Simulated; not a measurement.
**Magnetoresistance across the layers: Cu(100) / 2 Ni(100) / 1 Cu(100) / 2 Ni(100) / Cu(100)**

How do magnetoresistance and coupling change with the spacer in Cu(100) / 2 Ni(100) / 1 Cu(100) / 2 Ni(100) / Cu(100)?

Method: plane-wave DFT, PBE, PAW files, collinear spin; ballistic transport by layer matching (Landauer), zero bias; PAW set soft_1.

Most raw output is cut from this account.

## 1. The starting structure

The cell holds 16 atoms: 12 Cu and 4 Ni. Cell: a = 2.556 Å, b = 2.556 Å, c = 28.388 Å, α = 90.0°, β = 90.0°, γ = 90.0°. It derives from Cu and Ni. Regions: lead, 11 atoms (11 Cu); films, 5 atoms (4 Ni and 1 Cu). The structure is stacked along c, and the current runs across the ab planes.

Structure file:

```cif
data_structure
_symmetry_space_group_name_H-M 'P 1'
_symmetry_Int_Tables_number 1
_cell_length_a 2.5562
_cell_length_b 2.5562
_cell_length_c 28.3875
_cell_angle_alpha 90.000
_cell_angle_beta 90.000
_cell_angle_gamma 90.000
_cell_volume 185.48
loop_
_atom_site_label
_atom_site_type_symbol
_atom_site_fract_x
_atom_site_fract_y
_atom_site_fract_z
_atom_site_occupancy
Cu1 Cu 0.00000 0.00000 0.03184 1
Cu2 Cu 0.50000 0.50000 0.09551 1
Cu3 Cu 0.00000 0.00000 0.15918 1
Cu4 Cu 0.50000 0.50000 0.22285 1
Cu5 Cu 0.00000 0.00000 0.28652 1
Ni6 Ni 0.50000 0.50000 0.34785 1
Ni7 Ni 0.00000 0.00000 0.40684 1
Cu8 Cu 0.50000 0.50000 0.46816 1
Ni9 Ni 0.00000 0.00000 0.52949 1
Ni10 Ni 0.50000 0.50000 0.58848 1
Cu11 Cu 0.00000 0.00000 0.64981 1
Cu12 Cu 0.50000 0.50000 0.71348 1
Cu13 Cu 0.00000 0.00000 0.77715 1
Cu14 Cu 0.50000 0.50000 0.84082 1
Cu15 Cu 0.00000 0.00000 0.90449 1
Cu16 Cu 0.50000 0.50000 0.96816 1
```

## 2. Parallel, 1-layer spacer

Two magnetic films with parallel starting moments sit in the lead. A narrow smearing and a dense mesh are used since the coupling energy is a small difference of large numbers. Energies from -0.27 to 0.27 eV in steps of 0.036 eV cover the slope of the Fermi function at 300 K, so the program can form a conductance.

input.yaml

```yaml
crystal:
  lattice:
    - [2.5561627297, 0.0, 0.0]
    - [0.0, 2.5561627297, 0.0]
    - [0.0, 0.0, 28.3875372907]
  atoms:
    - { symbol: Cu, position: [0.0, 0.0, 0.0318358014] }
    - { symbol: Cu, position: [0.5, 0.5, 0.0955074043] }
    - { symbol: Cu, position: [0.0, 0.0, 0.1591790071] }
    - { symbol: Cu, position: [0.5, 0.5, 0.2228506099] }
    - { symbol: Cu, position: [0.0, 0.0, 0.2865222128] }
    - { symbol: Ni, position: [0.5, 0.5, 0.3478506099], spin: 1.0 }
    - { symbol: Ni, position: [0.0, 0.0, 0.4068358014], spin: 1.0 }
    - { symbol: Cu, position: [0.5, 0.5, 0.4681641986] }
    - { symbol: Ni, position: [0.0, 0.0, 0.5294925957], spin: 1.0 }
    - { symbol: Ni, position: [0.5, 0.5, 0.5884777872], spin: 1.0 }
    - { symbol: Cu, position: [0.0, 0.0, 0.6498061844] }
    - { symbol: Cu, position: [0.5, 0.5, 0.7134777872] }
    - { symbol: Cu, position: [0.0, 0.0, 0.7771493901] }
    - { symbol: Cu, position: [0.5, 0.5, 0.8408209929] }
    - { symbol: Cu, position: [0.0, 0.0, 0.9044925957] }
    - { symbol: Cu, position: [0.5, 0.5, 0.9681641986] }
magnetization:
  spin_polarized: true
kpoints:
  mp_grid: { grid: [16, 16, 1] }
hamiltonian:
  xc: pbe
  pseudopotentials: { kind: paw, paw: { folder: soft_1 } }
scf:
  occupations: { method: fermi_dirac, width: 0.05 }
output:
  transmission:
    leads: [[0, 1]]
    kmesh: [24, 24]
    e_range: [-0.27, 0.27]
    de: 0.036
  write_potential: true
  write_density: true
  volumetric_format: npy
```

On the command line:

```
> dft run input.yaml --threads 8 --pin off --max-ram 15360MiB --backend cpu --events-out ev --progress --plain --runs-dir out
```

Run time: 3.5 min. Hardware: 8 threads of Intel Xeon at 2.70GHz, shared host; peak memory 3.1 GiB.

This step gave:

```
free energy                                                                : -102860.9569 eV
energy at zero smearing                                                    : -102860.9060 eV
Fermi energy                                                               : 16.63 eV
magnetization                                                              : 1.779 μB
absolute magnetization                                                     : 2.139 μB
cell area                                                                  : 6.534 Å²
step of the lead's potential                                               : 1.8 meV
ballistic conductance of the lead                                          : 1.08e15 S/m²
estimated errors of the lead's conductance                                 : 0, 4.5, 0.1 % (band edges, k-mesh, distance from neutral)
lead conductance per cell                                                  : 0.9127 G₀
conductance of the junction                                                : 7.74e14 S/m²
junction conductance per cell                                              : 0.6524 G₀
estimated errors of the junction's conductance                             : 0.1, 0, 3.8, 1.3, 0.6 % (energy step, band edges, k-mesh, leads' steps, distance from neutral)
area resistance that the stack adds (contact term taken off, spin by spin) : 0.2804 fΩ m²
```

Per spin. The transmission, zone mean by energy, zero at the Fermi level:

```
energy (eV)   T up  T down
     -0.270  0.675   0.514
     -0.234  0.682   0.480
     -0.198  0.681   0.485
     -0.162  0.689   0.511
     -0.126  0.708   0.576
     -0.090  0.727   0.634
     -0.054  0.753   0.624
     -0.018  0.764   0.561
      0.018  0.769   0.503
      0.054  0.775   0.436
      0.090  0.779   0.585
      0.126  0.783   0.621
      0.162  0.787   0.652
      0.198  0.776   0.660
      0.234  0.780   0.667
      0.270  0.794   0.665
```

Per spin. Open channels, zone mean, lead up = lead down against energy, zero at the Fermi level:

```
energy (eV)  open channels, zone mean, lead up = lead down
     -0.270                                          0.877
     -0.234                                          0.863
     -0.198                                          0.863
     -0.162                                          0.891
     -0.126                                          0.898
     -0.090                                          0.898
     -0.054                                          0.911
     -0.018                                          0.911
      0.018                                          0.911
      0.054                                          0.925
      0.090                                          0.925
      0.126                                          0.939
      0.162                                          0.939
      0.198                                          0.939
      0.234                                          0.939
      0.270                                          0.939
```

Transmission over k1 and k2. At -0.0180 eV from the Fermi level (the log's summary may quote the solved energy on the other side of it), spin up.

Values, 12 rows by 16 columns, each cell a mean:
```
0.00 0.06 0.38 0.39 0.41 0.46 0.54 0.92 0.97 0.85 0.44 0.45 0.39 0.40 0.27 0.03
0.00 0.51 1.00 0.99 0.99 1.00 1.00 1.00 1.00 1.00 1.00 0.99 0.99 1.00 0.92 0.26
0.00 0.51 0.99 0.98 0.99 1.00 1.00 1.00 1.00 1.00 1.00 1.00 0.98 0.98 0.92 0.26
0.00 0.61 1.00 1.00 1.00 1.00 1.00 0.99 0.98 0.99 1.00 1.00 1.00 0.99 0.97 0.30
0.09 0.70 1.00 1.00 1.00 1.00 0.98 0.95 0.94 0.95 0.99 1.00 1.00 1.00 0.97 0.49
0.32 0.98 1.00 1.00 0.99 0.98 0.94 0.94 0.95 0.93 0.96 0.99 1.00 1.00 1.00 0.97
0.26 0.92 1.00 1.00 1.00 0.99 0.96 0.93 0.94 0.94 0.97 0.99 1.00 1.00 1.00 0.85
0.00 0.59 1.00 1.00 1.00 1.00 0.99 0.97 0.96 0.98 1.00 1.00 1.00 1.00 0.96 0.30
0.00 0.55 0.99 0.99 1.00 1.00 1.00 1.00 0.99 1.00 1.00 1.00 0.99 0.99 0.94 0.28
0.00 0.53 1.00 0.98 0.98 1.00 1.00 1.00 1.00 1.00 1.00 0.99 0.98 0.99 0.93 0.27
0.00 0.30 0.88 0.89 0.90 0.96 0.95 1.00 1.00 1.00 0.93 0.95 0.88 0.89 0.73 0.15
0.00 0.00 0.00 0.00 0.00 0.00 0.09 0.42 0.47 0.35 0.00 0.00 0.00 0.00 0.00 0.00
```
Columns: k1 (b1) from -0.5 to 0.458; rows upwards: k2 (b2) from -0.5 to 0.458.

Open channels over k1 and k2. At -0.0180 eV from the Fermi level (the log's summary may quote the solved energy on the other side of it), spin up.

Values, 12 rows by 16 columns, each cell a mean:
```
0.00 0.33 0.67 1.00 1.00 1.00 1.00 1.00 1.00 1.00 1.00 1.00 1.00 1.00 0.50 0.17
0.17 0.83 1.00 1.00 1.00 1.00 1.00 1.00 1.00 1.00 1.00 1.00 1.00 1.00 1.00 0.67
0.33 1.00 1.00 1.00 1.00 1.00 1.00 1.00 1.00 1.00 1.00 1.00 1.00 1.00 1.00 1.00
1.00 1.00 1.00 1.00 1.00 1.00 1.00 1.00 1.00 1.00 1.00 1.00 1.00 1.00 1.00 1.00
1.00 1.00 1.00 1.00 1.00 1.00 1.00 1.00 1.00 1.00 1.00 1.00 1.00 1.00 1.00 1.00
0.33 1.00 1.00 1.00 1.00 1.00 1.00 1.00 1.00 1.00 1.00 1.00 1.00 1.00 1.00 1.00
0.33 1.00 1.00 1.00 1.00 1.00 1.00 1.00 1.00 1.00 1.00 1.00 1.00 1.00 1.00 1.00
1.67 1.00 1.00 1.00 1.00 1.00 1.00 1.00 1.00 1.00 1.00 1.00 1.00 1.00 1.00 1.00
0.33 1.00 1.00 1.00 1.00 1.00 1.00 1.00 1.00 1.00 1.00 1.00 1.00 1.00 1.00 1.00
0.33 1.00 1.00 1.00 1.00 1.00 1.00 1.00 1.00 1.00 1.00 1.00 1.00 1.00 1.00 1.00
0.00 0.67 1.00 1.00 1.00 1.00 1.00 1.00 1.00 1.00 1.00 1.00 1.00 1.00 1.00 0.33
0.00 0.00 0.17 0.50 0.50 1.17 1.17 0.50 0.50 0.50 1.50 0.83 0.50 0.50 0.00 0.00
```
Columns: k1 (b1) from -0.5 to 0.458; rows upwards: k2 (b2) from -0.5 to 0.458.

The lead's potential steps by 1.8 meV from period to period, small in itself. The program estimates the junction's conductance to 3.8 % from the k-mesh, 0.6 % from the leads' distance from neutral and 1.3 % from their steps.

By hand: 1/G − 1/G_lead = 1/0.7737 − 1/1.082 = 0.369 fΩ m² with G in 10¹⁵ S/m²; the program, which takes the two spins apart, gives 0.280.

## 3. Antiparallel, 1-layer spacer, alignment antiparallel

The second film's moments are reversed.

Changes to input.yaml since step 2:

```diff
@@ -14,4 +14,4 @@
     - { symbol: Cu, position: [0.5, 0.5, 0.4681641986] }
-    - { symbol: Ni, position: [0.0, 0.0, 0.5294925957], spin: 1.0 }
-    - { symbol: Ni, position: [0.5, 0.5, 0.5884777872], spin: 1.0 }
+    - { symbol: Ni, position: [0.0, 0.0, 0.5294925957], spin: -1.0 }
+    - { symbol: Ni, position: [0.5, 0.5, 0.5884777872], spin: -1.0 }
     - { symbol: Cu, position: [0.0, 0.0, 0.6498061844] }
@@ -40 +40,2 @@
   volumetric_format: npy
+  elf: true
```

It took 4.7 min on 8 threads; peak memory 3.1 GiB.

This step gave:

```
free energy                                                                : -102860.9513 eV
energy at zero smearing                                                    : -102860.8990 eV
absolute magnetization                                                     : 2.172 μB
estimated errors of the lead's conductance                                 : 0, 4.6, 0.2 % (band edges, k-mesh, distance from neutral)
lead conductance per cell                                                  : 0.9123 G₀
conductance of the junction                                                : 6.45e14 S/m²
junction conductance per cell                                              : 0.5442 G₀
estimated errors of the junction's conductance                             : 0.8, 0, 5.5, 1.3, 0.2 % (energy step, band edges, k-mesh, leads' steps, distance from neutral)
area resistance that the stack adds (contact term taken off, spin by spin) : 0.6252 fΩ m²
```

Per spin. Table of transmission, zone mean, T up = T down by energy, zero at the Fermi level:

```
energy (eV)  transmission, zone mean, T up = T down
     -0.270                                   0.498
     -0.234                                   0.493
     -0.198                                   0.493
     -0.162                                   0.520
     -0.126                                   0.561
     -0.090                                   0.580
     -0.054                                   0.588
     -0.018                                   0.550
      0.018                                   0.507
      0.054                                   0.551
      0.090                                   0.586
      0.126                                   0.637
      0.162                                   0.664
      0.198                                   0.661
      0.234                                   0.690
      0.270                                   0.699
```

Transmission over k1 and k2. At -0.0180 eV from the Fermi level (the log's summary may quote the solved energy on the other side of it), spin up.

Values, 12 rows by 16 columns, each cell a mean:
```
0.000 0.063 0.447 0.247 0.103 0.103 0.324 0.636 0.776 0.519 0.226 0.095 0.134 0.314 0.352 0.032
0.022 0.552 0.927 0.865 0.593 0.417 0.584 0.874 0.766 0.824 0.458 0.439 0.718 0.895 0.884 0.308
0.008 0.186 0.724 0.880 0.832 0.358 0.320 0.847 0.974 0.713 0.197 0.506 0.917 0.849 0.541 0.105
0.001 0.132 0.467 0.249 0.748 0.952 0.793 0.936 0.961 0.876 0.838 0.953 0.503 0.280 0.430 0.067
0.021 0.439 0.688 0.356 0.548 0.829 0.974 0.969 0.837 0.975 0.943 0.769 0.413 0.409 0.744 0.247
0.259 0.769 0.756 0.967 0.979 0.967 0.883 0.744 0.745 0.785 0.928 0.972 0.977 0.960 0.693 0.773
0.124 0.646 0.862 0.770 0.833 0.916 0.974 0.915 0.723 0.941 0.963 0.897 0.791 0.790 0.853 0.510
0.005 0.261 0.501 0.125 0.491 0.894 0.934 0.969 0.916 0.943 0.945 0.839 0.249 0.195 0.542 0.134
0.003 0.130 0.563 0.614 0.934 0.751 0.550 0.892 0.976 0.797 0.535 0.847 0.834 0.583 0.443 0.069
0.027 0.346 0.860 0.934 0.665 0.219 0.319 0.849 0.956 0.711 0.171 0.310 0.842 0.937 0.706 0.214
0.000 0.384 0.896 0.612 0.388 0.377 0.683 0.843 0.663 0.828 0.541 0.366 0.450 0.686 0.834 0.192
0.000 0.000 0.022 0.033 0.005 0.001 0.023 0.233 0.410 0.141 0.007 0.001 0.010 0.049 0.000 0.000
```
Columns: k1 (b1) from -0.5 to 0.458; rows upwards: k2 (b2) from -0.5 to 0.458.

Transmission over k1 and k2. At -0.0180 eV from the Fermi level (the log's summary may quote the solved energy on the other side of it), spin down.

Ten even steps from '_' (0.000) to '@' (1.000):
```
________..____________**@@**____________..______
____..@@**--::..::++##%%**%%##++::..::--**@@..__
____@@@@%%##**++++**@@%%==%%@@**++++**##%%@@@@__
__..**%%@@@@##--::::**@@@@@@**::::--##@@@@%%**..
____--##@@@@%%==____++@@@@@@++____==%%@@@@##--__
____::**##%%@@%%--::**@@@@@@**::--%%@@%%##**::__
____..++--==%%@@@@**##@@@@@@##**@@@@%%==--++..__
____::++::__--@@@@@@%%@@@@@@%%@@@@@@--__::++::__
____++**::__::**@@@@@@@@%%@@@@@@@@**::__::**++__
____##@@**++**##%%@@@@@@##@@@@@@%%##**++**@@##__
__**%%%%@@@@@@@@@@@@@@%%++%%@@@@@@@@@@@@@@%%%%**
__@@**==@@@@@@@@@@%%##++@@++##%%@@@@@@@@@@==**@@
__**%%%%@@@@@@@@@@@@@@%%++%%@@@@@@@@@@@@@@%%%%**
____##@@**++**##%%@@@@@@##@@@@@@%%##**++**@@##__
____++**::__::**@@@@@@@@%%@@@@@@@@**::__::**++__
____::++::__--@@@@@@%%@@@@@@%%@@@@@@--__::++::__
____..++--==%%@@@@**##@@@@@@##**@@@@%%==--++..__
____::**##%%@@%%--::**@@@@@@**::--%%@@%%##**::__
____--##@@@@%%==____++@@@@@@++____==%%@@@@##--__
__..**%%@@@@##--::::**@@@@@@**::::--##@@@@%%**..
____@@@@%%##**++++**@@%%==%%@@**++++**##%%@@@@__
____..@@**--::..::++##%%**%%##++::..::--**@@..__
________..____________**@@**____________..______
________________________________________________
```
Columns: k1 (b1) from -0.5 to 0.458; rows upwards: k2 (b2) from -0.5 to 0.458.

Spin density in the ca plane at fractional y = 0.000, with atoms of Cu and Ni within 0.2 Å of it.

Values in units of 1e-1 e/Å³, 5 rows by 16 columns, each cell a mean:
```
 0.0  0.0  0.0  0.0  0.0  0.0  0.0  0.1  0.0  0.0  4.7  0.4  0.0 -1.5 -3.7  0.0
 0.0  0.0  0.0  0.0  0.0  0.0  0.0  0.0 -0.1 -0.1  0.3  0.0  0.0 -0.1 -0.2  0.1
 0.0  0.0  0.0  0.0  0.0  0.0  0.0  0.0 -0.1 -0.1  0.0  0.0  0.0  0.0  0.0  0.1
 0.0  0.0  0.0  0.0  0.0  0.0  0.0  0.0  0.0  0.0  1.0  0.1  0.0 -0.4 -0.8  0.1
 0.0  0.0  0.0  0.0  0.0  0.0  0.0  0.2  0.0  0.0  8.4  0.5  0.0 -2.4 -6.6  0.0
```
Columns run along c (16.0 Å, from fractional 0.04 to 0.60 of the cell), rows up along a (2.6 Å). Atoms in or near the plane, at fractional coordinates: Cu at (0.16, 0.00), Cu at (0.29, 0.00), Ni at (0.41, 0.00), Ni at (0.53, 0.00).

Electrostatic potential energy in the ca plane at fractional y = 0.000, with atoms of Cu and Ni within 0.2 Å of it. With pseudopotentials it is smooth inside the atoms' cores, unlike the true potential.

Ten even steps from '0' (-47 eV) to '9' (20 eV), each cell a mean:
```
03899997300389999720038999968977999976986899
36899998633699999853369999976668999986667999
78999999877999999987799999998789999998779999
99999999999999999999999999999999999999999999
89999999988999999998899999998899999999889999
57999999755799999975579999986678999997667999
04899998400489999830148999967867999986876899
02799997200289999720028999869976999977996899
```
Columns run along c (16.0 Å, from fractional 0.04 to 0.60 of the cell; values clipped at the 3rd and 97th percentile), rows up along a (2.6 Å). Atoms in or near the plane, at fractional coordinates: Cu at (0.16, 0.00), Cu at (0.29, 0.00), Ni at (0.41, 0.00), Ni at (0.53, 0.00).

Valence density in the ca plane at fractional y = 0.000, with atoms of Cu and Ni within 0.2 Å of it. It is the smooth field of the valence electrons, not physical close to the nuclei.

Values in e/Å³, 5 rows by 16 columns, each cell a mean:
```
 9  0  0 15  1  0  3 14  0  0 14  2  0  5 11  0
 1  0  0  1  0  0  0  1  0  0  1  0  0  0  1  0
 0  0  0  0  0  0  0  0  0  0  0  0  0  0  0  0
 2  0  0  3  0  0  1  3  0  0  3  1  0  1  2  0
16  0  0 30  2  0  5 27  0  0 25  2  0  8 20  0
```
Columns run along c (16.0 Å, from fractional 0.04 to 0.60 of the cell), rows up along a (2.6 Å). Atoms in or near the plane, at fractional coordinates: Cu at (0.16, 0.00), Cu at (0.29, 0.00), Ni at (0.41, 0.00), Ni at (0.53, 0.00).

The conductance of the junction is 6.5e14 S/m², 17 % under the 7.7e14 S/m² of the last finished run.

## 4. Magnetoresistance, 1-layer spacer

This step: plane-wave DFT, PBE, PAW files, collinear spin; ballistic transport by layer matching (Landauer), zero bias; (parallel - antiparallel) / antiparallel conductance; PAW set soft_1.

Numbers from this step:

- parallel: 7.74e14
- antiparallel: 6.45e14
- magnetoresistance: 19.89 %

Parallel films pass 0.774 and antiparallel ones 0.645×10¹⁵ S/m², a magnetoresistance of 20 %: one spin passes both films easily only when they are parallel.

## 5. Coupling energy, 1-layer spacer

This step: plane-wave DFT, PBE, PAW files, collinear spin; ballistic transport by layer matching (Landauer), zero bias; (E parallel - E antiparallel) / 2A, printed in mJ/m^2; PAW set soft_1.

Numbers from this step:

* E parallel less E antiparallel: -0.007003 eV
* coupling of the two films: -8.587 mJ/m²

The parallel state lies lower, by 7.0 meV per cell.

## 6. Parallel, 2-layer spacer, spacer layers 2

The spacer grows to 2 layers, parallel moments first.

This step: plane-wave DFT, PBE, PAW files, collinear spin; ballistic transport by layer matching (Landauer), zero bias; PAW set soft_1.

System of this step: Cu(100) / 2 Ni(100) / 2 Cu(100) / 2 Ni(100) / Cu(100). The cell holds 16 atoms: 12 Cu and 4 Ni. Its edges and angles: a = 2.556 Å, b = 2.556 Å, c = 28.388 Å, α = 90.0°, β = 90.0°, γ = 90.0°. It derives from Cu and Ni. Regions: lead, 10 atoms (10 Cu); films, 6 atoms (4 Ni and 2 Cu). The structure is stacked along c, and the current runs across the ab planes.

Changes to input.yaml since step 3:

```diff
@@ -14,5 +14,5 @@
     - { symbol: Cu, position: [0.5, 0.5, 0.4681641986] }
-    - { symbol: Ni, position: [0.0, 0.0, 0.5294925957], spin: -1.0 }
-    - { symbol: Ni, position: [0.5, 0.5, 0.5884777872], spin: -1.0 }
-    - { symbol: Cu, position: [0.0, 0.0, 0.6498061844] }
+    - { symbol: Cu, position: [0.0, 0.0, 0.5318358014] }
+    - { symbol: Ni, position: [0.5, 0.5, 0.5931641986], spin: 1.0 }
+    - { symbol: Ni, position: [0.0, 0.0, 0.6521493901], spin: 1.0 }
     - { symbol: Cu, position: [0.5, 0.5, 0.7134777872] }
@@ -40,2 +40 @@
   volumetric_format: npy
-  elf: true
```

Elapsed: 3.5 min, on 8 threads; peak memory 3.1 GiB.

Numbers from this step:

| Quantity | Value |
| --- | --- |
| free energy | -102860.9850 eV |
| energy at zero smearing | -102860.9340 eV |
| magnetization | 1.648 μB |
| absolute magnetization | 1.995 μB |
| step of the lead's potential | 4.5 meV |
| estimated errors of the lead's conductance | 0, 4.5, 0.1 % (band edges, k-mesh, distance from neutral) |
| lead conductance per cell | 0.9129 G₀ |
| conductance of the junction | 7.43e14 S/m² |
| junction conductance per cell | 0.6263 G₀ |
| estimated errors of the junction's conductance | 0.1, 0, 4.1, 2.7, 0.4 % (energy step, band edges, k-mesh, leads' steps, distance from neutral) |
| area resistance that the stack adds (contact term taken off, spin by spin) | 0.2965 fΩ m² |

Per spin. The transmission, zone mean by energy, zero at the Fermi level:

```
energy (eV)   T up  T down
     -0.270  0.678   0.407
     -0.234  0.684   0.450
     -0.198  0.697   0.462
     -0.162  0.703   0.501
     -0.126  0.737   0.498
     -0.090  0.743   0.500
     -0.054  0.752   0.465
     -0.018  0.762   0.467
      0.018  0.768   0.496
      0.054  0.770   0.509
      0.090  0.777   0.569
      0.126  0.765   0.616
      0.162  0.772   0.647
      0.198  0.774   0.658
      0.234  0.779   0.669
      0.270  0.800   0.676
```

The conductance of the junction is 7.4e14 S/m², 15 % over the 6.5e14 S/m² of the last finished run.

[end of part 1 of 2]

[Logs are printed without paths, hosts, clocks, repeated set-up lines and the standing remarks that a program may print on its own settings, such as how far it seeks lower states.]

[Hosts, paths, dates, database ids (printed as entryN), source tags and the programs' standing remarks are cut or masked in the printed files.]
